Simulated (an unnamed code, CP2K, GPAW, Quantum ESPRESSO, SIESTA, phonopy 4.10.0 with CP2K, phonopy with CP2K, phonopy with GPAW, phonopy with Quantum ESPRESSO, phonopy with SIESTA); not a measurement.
# LiGeCl3 (Pm-3m): frozen phonons in the unit cell, part 2 of 2

Is this structure of LiGeCl3 (Pm-3m) stable at the zone centre, and do the programs agree?

Quantum ESPRESSO 7.5; DFT LDA, scalar-relativistic, plane waves, PseudoDojo norm-conserving pseudopotentials (first level; the others are named where they enter).

So far, highest optical zone-centre mode (no LO-TO term) (cm⁻¹): step 5 (force constants by phonopy, Quantum ESPRESSO LDA (own cell)) 56.7; step 7 (from forces to phonons, GPAW LDA dzp) 133; step 10 (from forces to phonons, SIESTA LDA TZP) 81.0.

The structure was built from a prototype and need not be the compound's stable phase.

### Step 12. Forces on displaced atoms, CP2K GFN1-xTB

Extended tight binding keeps a minimal basis and fitted matrix elements, to save cost against DFT; its parameters were fitted to molecules.

This step: GFN1-xTB tight binding, periodic (CP2K 2026.2).

forces.py

```python
import os
import numpy as np
from ase.io import read, write
from ase.calculators.cp2k import CP2K
from glob import glob

INP = '''&FORCE_EVAL
 &DFT
  &QS
   METHOD xTB
   EPS_DEFAULT 1E-12
   &XTB
    GFN_TYPE 1
    DO_EWALD T
    CHECK_ATOMIC_CHARGES F
   &END
  &END
  &POISSON
   &EWALD
    EWALD_TYPE SPME
    ALPHA 1.0
    GMAX 75
   &END
  &END
  &KPOINTS
   SCHEME MONKHORST-PACK 6 6 6
   GAMMA_CENTERED T
  &END
  &SCF
   EPS_SCF 1E-6
   SCF_GUESS ATOMIC
   ADDED_MOS 10
   &DIAGONALIZATION
   &END
   &MIXING
    METHOD BROYDEN_MIXING
    ALPHA 0.2
    NBUFFER 10
   &END
   &SMEAR
    METHOD FERMI_DIRAC
    ELECTRONIC_TEMPERATURE 300
   &END
  &END
 &END
&END'''

def calculator(label):
    return CP2K(command='mpirun -n 4 cp2k.psmp -s', label=label, xc=None, basis_set=None, basis_set_file=None, potential_file=None,
                pseudo_potential=None, cutoff=None, max_scf=200, poisson_solver=None, stress_tensor=False, print_level='MEDIUM', inp=INP)

forces = []
for name in sorted(glob('POSCAR-*')):
    atoms = read(name, format='vasp')
    atoms.calc = calculator(name.replace('POSCAR', 'disp'))
    forces.append(atoms.get_forces())
    print(name, 'energy', round(atoms.get_potential_energy(), 6), 'eV  largest force', round(float(abs(forces[-1]).max()), 5), 'eV/A', flush=True)
    atoms.calc.close()
np.save('forces.npy', np.array(forces))
```

POSCAR

```
Li Ge Cl
 1.0000000000000000
     5.0651637000000003    0.0000000000000000    0.0000000000000000
     0.0000000000000000    5.0651637000000003    0.0000000000000000
     0.0000000000000000    0.0000000000000000    5.0651637000000003
 Li  Ge  Cl 
   1   1   3
Direct
  0.0000000000000000  0.0000000000000000  0.0000000000000000
  0.5000000000000000  0.5000000000000000  0.5000000000000000
  0.5000000000000000  0.5000000000000000  0.0000000000000000
  0.5000000000000000  0.0000000000000000  0.5000000000000000
  0.0000000000000000  0.5000000000000000  0.5000000000000000
```

displace.py

```python
import phonopy
from phonopy.interface.calculator import read_crystal_structure, write_supercells_with_displacements

cell, info = read_crystal_structure('POSCAR', interface_mode='vasp')
ph = phonopy.Phonopy(cell, supercell_matrix=[1, 1, 1], primitive_matrix='P')
ph.generate_displacements(distance=0.03)
write_supercells_with_displacements('vasp', ph.supercell, ph.supercells_with_displacements)
ph.save('phonopy_disp.yaml')
print(len(ph.supercells_with_displacements), 'displaced supercells of', len(ph.supercell), 'atoms')
```

On the command line:

```bash
> python displace.py
> python forces.py
```

Worked out from the results:

| Item | Value |
| --- | --- |
| net force left over, by displaced cell | 0, 0, 0 eV/Å |

The largest force components lie between 0.074 and 0.088 eV/Å.

### Step 13. From forces to phonons, CP2K GFN1-xTB

phonons.py

```python
import numpy as np
import phonopy

ph = phonopy.load('phonopy_disp.yaml', produce_fc=False, is_nac=False)
f = np.load('forces.npy')
ph.forces = f - f.mean(axis=1, keepdims=True)
ph.produce_force_constants()
ph.symmetrize_force_constants()
ph.run_qpoints([[0, 0, 0]])
print('THz', np.round(ph.qpoints.frequencies[0], 3))
ph.set_irreps([0, 0, 0], degeneracy_tolerance=0.05)
ph.show_irreps()
```

On the command line:

```bash
> python phonons.py
```

Numbers from this step:

```
highest optical zone-centre mode (no LO-TO term) : 320.0 cm⁻¹
lowest optical zone-centre mode                  : -201.3 cm⁻¹
```

No LO-TO term; unit eigenvectors of the mass-weighted matrix. Modes at Γ, with each element's share of the kinetic energy (negative means imaginary):

```
mode  frequency (cm⁻¹)  symmetry  Li %  Ge %  Cl %
   1            -201.3       T1u     1    16    84
   2            -201.3       T1u     1    16    84
   3            -201.3       T1u     1    16    84
   4               0.0       T1u     4    39    57
   5               0.0       T1u     4    39    57
   6               0.0       T1u     4    39    57
   7              61.4       T2u     0     0   100
   8              61.4       T2u     0     0   100
   9              61.4       T2u     0     0   100
  10             107.6       T1u     1    41    58
  11             107.6       T1u     1    41    58
  12             107.6       T1u     1    41    58
  13             320.0       T1u    95     4     1
  14             320.0       T1u    95     4     1
  15             320.0       T1u    95     4     1
```

Displacements in mode 3 (-201.3 cm⁻¹), the largest set to 1:
```
Li1  0.00  0.11 -0.18
Ge2  0.00  0.19 -0.31
Cl3  0.00  0.10  1.00
Cl4  0.00 -0.60 -0.16
Cl5  0.00  0.10 -0.16
```

Displacements in mode 14 (320.0 cm⁻¹), the largest set to 1:
```
Li1  0.00 -0.02  1.00
Ge2  0.00  0.00 -0.07
Cl3  0.00  0.00 -0.01
Cl4  0.00  0.00 -0.02
Cl5  0.00  0.00 -0.02
```

The highest optical mode goes from 57 cm⁻¹ in the first level to 320 cm⁻¹ in the same cell, which was relaxed with LDA and not with GFN1-xTB.

### Step 14. The two compared: Quantum ESPRESSO LDA PseudoDojo 70 (own cell) and CP2K GFN1-xTB

Worked out from the results:

```yaml
root_mean_square_difference: 185 cm⁻¹
largest_difference: 263.3 cm⁻¹
```

Optical modes, paired by symmetry label. Frequencies side by side, by row:

```
q (reciprocal lattice)  mode  Quantum ESPRESSO LDA PseudoDojo 70 (own cell) (cm⁻¹)  CP2K GFN1-xTB (cm⁻¹)
                 0 0 0     1                                                -193.9                -201.3
                 0 0 0     2                                                -193.9                -201.3
                 0 0 0     3                                                -193.9                -201.3
                 0 0 0     4                                                -126.1                 107.6
                 0 0 0     5                                                -126.1                 107.6
                 0 0 0     6                                                -126.1                 107.6
                 0 0 0     7                                                -52.07                 61.42
                 0 0 0     8                                                -52.07                 61.42
                 0 0 0     9                                                -52.07                 61.42
                 0 0 0    13                                                 56.73                   320
                 0 0 0    14                                                 56.73                   320
                 0 0 0    15                                                 56.73                   320
```

The largest difference on the solved modes is 263.3 cm⁻¹, 136 % of the first level's largest frequency in size, on a mode that goes from 57 to 320 cm⁻¹.

### Step 15. All levels side by side

Results are set side by side.

Optical modes at the zone centre, no LO-TO term. Levels:

```
                                        level  volume (Å³/atom)  highest (cm⁻¹)  median (cm⁻¹)  lowest optical (cm⁻¹)  imaginary modes
Quantum ESPRESSO LDA PseudoDojo 70 (own cell)             25.99            56.7          -89.1                 -193.9                9
                                 GPAW LDA dzp             25.99           132.8           68.7                 -169.7                3
                               SIESTA LDA TZP             25.99              81          -15.4                 -210.8                6
                                CP2K GFN1-xTB             25.99             320           84.5                 -201.3                3
```

The highest mode spans 56.7 to 320.0 cm⁻¹ over the rows.

### Step 16. Results

```yaml
space_group_after_relaxation: Pm-3m
highest_and_lowest_optical_mode_quantum_espresso_lda_pseudodojo_70_own_cell: 57 and -194 cm⁻¹
highest_and_lowest_optical_mode_gpaw_lda_dzp: 133 and -170 cm⁻¹
highest_and_lowest_optical_mode_siesta_lda_tzp: 81 and -211 cm⁻¹
highest_and_lowest_optical_mode_cp2k_gfn1_xtb: 320 and -201 cm⁻¹
highest_optical_zone_centre_mode_no_lo_to_term_first_level: 56.7 cm⁻¹
```

What this shows: With Quantum ESPRESSO LDA the optical modes of LiGeCl3 at the zone centre run from 194i to 57 cm⁻¹, so the structure is a saddle point at this level. Without the LO-TO term the highest polar mode is the transverse one. In the first level's cell, SIESTA LDA TZP misses Quantum ESPRESSO LDA PseudoDojo 70 by 44 %, and CP2K GFN1-xTB, the farthest, misses it by 95 % of its largest frequency in size (root mean square). Of the further levels GPAW LDA dzp and SIESTA LDA TZP stand closest, 40 % apart by the same measure. Imaginary modes count as negative numbers here; near zero a small change of the force constants moves a frequency far, so these shares overstate differences in soft modes and another measure could rank the levels otherwise. The forces of GPAW LDA dzp don't sum to zero, a ripple of the grid, which takes part in the differences above. Every level has imaginary modes at the zone centre, so this structure is a saddle point. No LO-TO term was added to the displaced-cell results, so polar modes near Γ lack their splitting. Fitted and semiempirical models are trusted only near the systems that they were fitted to. These are harmonic frequencies at zero temperature: anharmonic shifts and linewidths and thermal expansion are left out. The unnamed code's run uses PAW files made for PBE under another functional. The structure is a hypothetical one, built on a prototype.

[Host names and launcher messages were left out of these logs when they were recorded.]

[Logs are printed without paths, hosts, clocks, repeated set-up lines and the standing remarks that a program may print on its own settings, such as how far it seeks lower states.]

[Hosts, paths, dates, database ids (printed as entryN), source tags and the programs' standing remarks are cut or masked in the printed files.]
